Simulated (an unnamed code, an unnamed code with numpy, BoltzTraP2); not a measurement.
# Band extrema and thermoelectric coefficients of SnCl2 (invented, CdI2 type), part 3 of 3

Wanted: the gap, valleys, effective masses and constant-relaxation-time transport of SnCl2 (invented, CdI2 type).

unnamed code; DFT PBEsol, scalar-relativistic, plane waves, PAW.

So far, gap on the ground-state mesh (eV): step 2 (a first look on a coarse mesh) 2.25; step 3 (relaxing the structure, k-mesh 9×9×4) 2.04; step 5 (tighter thresholds) 2.04; step 6 (band mesh and path) 2.04; step 7 (effective masses) 2.04. Also hole density-of-states mass at 300 K (m_e): step 8 (transport from the interpolated bands) 2.23.

**9. The same bands in BoltzTraP2**

BoltzTraP2 reads the same dense bands, as an independent check.

This step: DFT PBEsol, scalar-relativistic, plane waves, PAW; rigid bands, constant relaxation time (BoltzTraP2 26.3.1).

Run with:

```bash
> btp2 -vv -n 2 interpolate -m 5 -e -0.11 -E 0.11 boltztrap.boltztrap
> btp2 -vv -n 2 integrate interpolation.bt2 300:1000:300
```

Elapsed: 4 s, on 2 threads of Intel Xeon Platinum 8488C (Sapphire Rapids), shared host; peak memory 0.63 GiB; 4.3 s of CPU time.

Resolved: 1.6 or more steps of the interpolation mesh to the thermal or Fermi wavevector, and some 400 points in the thermal shell; interpolated between the rows of .condtens and .halltens to the stated doping; y agrees with x. Transport, by row:

```
T (K)  doping (cm^-3, + holes)  mu - E_VBM (eV)  S x (uV/K)  S z (uV/K)  sigma/tau x (1/(Ω m s))  sigma/tau z (1/(Ω m s))  kappa_e/tau x (W/(m K s))  kappa_e/tau z (W/(m K s))  R_H xyz, B along z (cm³/C)  resolved by the mesh
  300                 -1.00e21            2.442       -17.5          -9                  5.18e19                  1.85e18                    3.61e14                    1.34e13                    -0.00608                   yes
  300                 -3.00e20            2.229       -58.7       -16.7                  1.82e19                  1.54e18                    1.22e14                    9.51e12                     -0.0207                    no
  300                 -1.00e20            2.136      -106.1       -76.8                  6.53e18                  8.72e17                    4.24e13                    4.66e12                     -0.0609                    no
  300                 -3.00e19            2.073      -179.9      -161.2                  1.97e18                  3.04e17                    1.26e13                    1.56e12                       -0.21                    no
  300                 -1.00e19            2.033      -260.9        -243                  6.59e17                  1.06e17                    4.16e12                    5.55e11                      -0.634                    no
  300                 -1.00e18            1.968      -451.9      -433.1                  6.67e16                  1.10e16                    4.10e11                    5.69e10                       -6.31                    no
  300                  1.00e18            0.115         598       588.7                  2.36e16                  1.06e16                    1.43e11                    4.91e10                        5.81                   yes
  300                  1.00e19           0.0545         401       391.1                  2.36e17                  1.06e17                    1.43e12                    4.91e11                       0.579                   yes
  300                  3.00e19            0.024       309.5       298.1                  7.03e17                  3.15e17                    4.29e12                    1.47e12                       0.192                   yes
  300                  1.00e20           -0.014       215.4       199.7                  2.30e18                  1.02e18                    1.43e13                    4.81e12                      0.0562                   yes
  300                  3.00e20          -0.0588       141.6         117                  6.57e18                  2.77e18                    4.27e13                    1.35e13                      0.0177                   yes
  300                  1.00e21          -0.1293        86.9        44.4                  1.87e19                  6.11e18                    1.34e14                    3.40e13                     0.00449                   yes
  600                 -1.00e21            2.438       -39.7       -20.3                  5.02e19                  1.86e18                    6.55e14                    2.98e13                    -0.00612                   yes
  600                 -3.00e20            2.217      -105.8       -48.9                  1.76e19                  1.34e18                    2.10e14                    1.35e13                     -0.0208                   yes
  600                 -1.00e20            2.108      -177.8      -127.1                  6.21e18                  6.73e17                    7.21e13                    5.31e12                     -0.0621                    no
  600                 -3.00e19            2.025      -269.7      -224.4                  1.90e18                  2.34e17                    2.18e13                    1.72e12                      -0.208                   yes
  600                 -1.00e19            1.961      -360.2      -316.5                  6.36e17                  8.14e16                    7.28e12                    5.88e11                      -0.624                   yes
  600                 -1.00e18            1.839      -556.5      -513.6                  6.38e16                  8.30e15                    7.28e11                    5.95e10                       -6.25                   yes
  600                  1.00e18           0.2975       719.9       678.8                  1.89e16                  6.84e15                    2.16e11                    5.62e10                        5.13                   yes
  600                  1.00e19            0.178       521.9       480.7                  1.89e17                  6.81e16                    2.16e12                    5.62e11                       0.512                   yes
  600                  3.00e19           0.1203       428.3       386.6                  5.63e17                  2.02e17                    6.45e12                    1.68e12                        0.17                   yes
  600                  1.00e20           0.0551       327.9       285.2                  1.85e18                  6.53e17                    2.12e13                    5.55e12                      0.0501                   yes
  600                  3.00e20          -0.0094       242.1       196.8                  5.34e18                  1.78e18                    6.13e13                    1.62e13                       0.016                   yes
  600                  1.00e21          -0.0929       161.7       114.7                  1.59e19                  4.46e18                    1.79e14                    4.95e13                      0.0041                   yes
  900                 -1.00e21             2.43       -59.8       -49.9                  4.83e19                  1.92e18                    8.79e14                    5.59e13                    -0.00611                   yes
  900                 -3.00e20            2.196      -139.2       -82.1                  1.70e19                  1.15e18                    2.71e14                    1.72e13                     -0.0208                   yes
  900                 -1.00e20            2.067      -222.2      -164.4                  5.92e18                  5.27e17                    9.18e13                    5.94e12                     -0.0625                   yes
  900                 -3.00e19            1.957      -320.4      -264.3                  1.81e18                  1.78e17                    2.78e13                    1.82e12                      -0.208                   yes
  900                 -1.00e19            1.867      -413.2      -357.8                  6.05e17                  6.15e16                    9.28e12                    6.13e11                      -0.625                   yes
  900                 -1.00e18            1.686      -610.8      -555.7                  6.06e16                  6.25e15                    9.27e11                    6.13e10                       -6.25                   yes
  900                  1.00e18           0.5144       784.5       748.3                  1.47e16                  4.40e15                    1.82e11                    5.61e10                        4.46                   yes
  900                  1.00e19           0.3356       586.2       550.1                  1.47e17                  4.39e16                    1.81e12                    5.61e11                       0.445                   yes
  900                  3.00e19           0.2499       491.9       455.9                  4.41e17                  1.31e17                    5.42e12                    1.68e12                       0.148                   yes
  900                  1.00e20           0.1549       389.4       353.7                  1.46e18                  4.28e17                    1.78e13                    5.55e12                      0.0437                   yes
  900                  3.00e20           0.0653       298.1       263.5                  4.25e18                  1.21e18                    5.15e13                    1.63e13                       0.014                   yes
  900                  1.00e21          -0.0419       203.7       174.4                  1.31e19                  3.40e18                    1.52e14                    4.99e13                     0.00362                   yes
```

Where its mesh resolves the carriers it lies within 2 µV/K of the own sums, in the mean over directions.

**10. Summary of results**

```yaml
gap: 2.039 eV, indirect
valence_band_maximum: H
conduction_band_minimum: A
electron_masses_m: 0.398, 0.398, 2.03
hole_masses_m: 1.02, 1.02, 1.96
hole_valleys: 2
seebeck_coefficient_at_300_k_n_type_1e19_cm_minus3_x_y_z: -262, -262, -243 µV/K
seebeck_coefficient_at_300_k_p_type_1e19_cm_minus3_x_y_z: 402, 402, 386 µV/K
```

What this shows: SnCl2 (invented, CdI2 type) has an indirect gap of 2.04 eV at this level, from H to A, with conductivity masses of 0.54 mₑ (from the curvature) for electrons and 1.2 mₑ for holes. The conduction valley is strongly anisotropic: its heaviest mass is 5.1 times its lightest. At 1e20 cm⁻³ and 300 K the power factor over τ is larger for holes, by a factor of 1.7; equal relaxation times are assumed, which favours heavy bands. BoltzTraP2 and the finer own interpolation differ by 0 µV/K in the median over 30 shared points, 2 at most. Between 1e17 and 1e18 cm⁻³ the Seebeck coefficient of holes falls by 198 µV/K, the (k/e) ln 10 = 198 µV/K a decade of a non-degenerate gas. Semilocal functionals usually give gaps that are too small, and light masses that are too light along with them. Spin–orbit coupling is left out, which can shift and split bands of the heavier elements. The structure was built on a prototype and is not known to exist; its stability against other structures was not tested. If the crystal is layered, the relaxed spacing and all that follows from it lack the dispersion forces that bind the layers.

[Launcher and loader lines and one remark on files are left out of these logs.]

[Logs are printed without paths, hosts, clocks, repeated set-up lines and the standing remarks that a program may print on its own settings, such as how far it seeks lower states.]

[Hosts, paths, dates, database ids (printed as entryN), source tags and the programs' standing remarks are cut or masked in the printed files.]
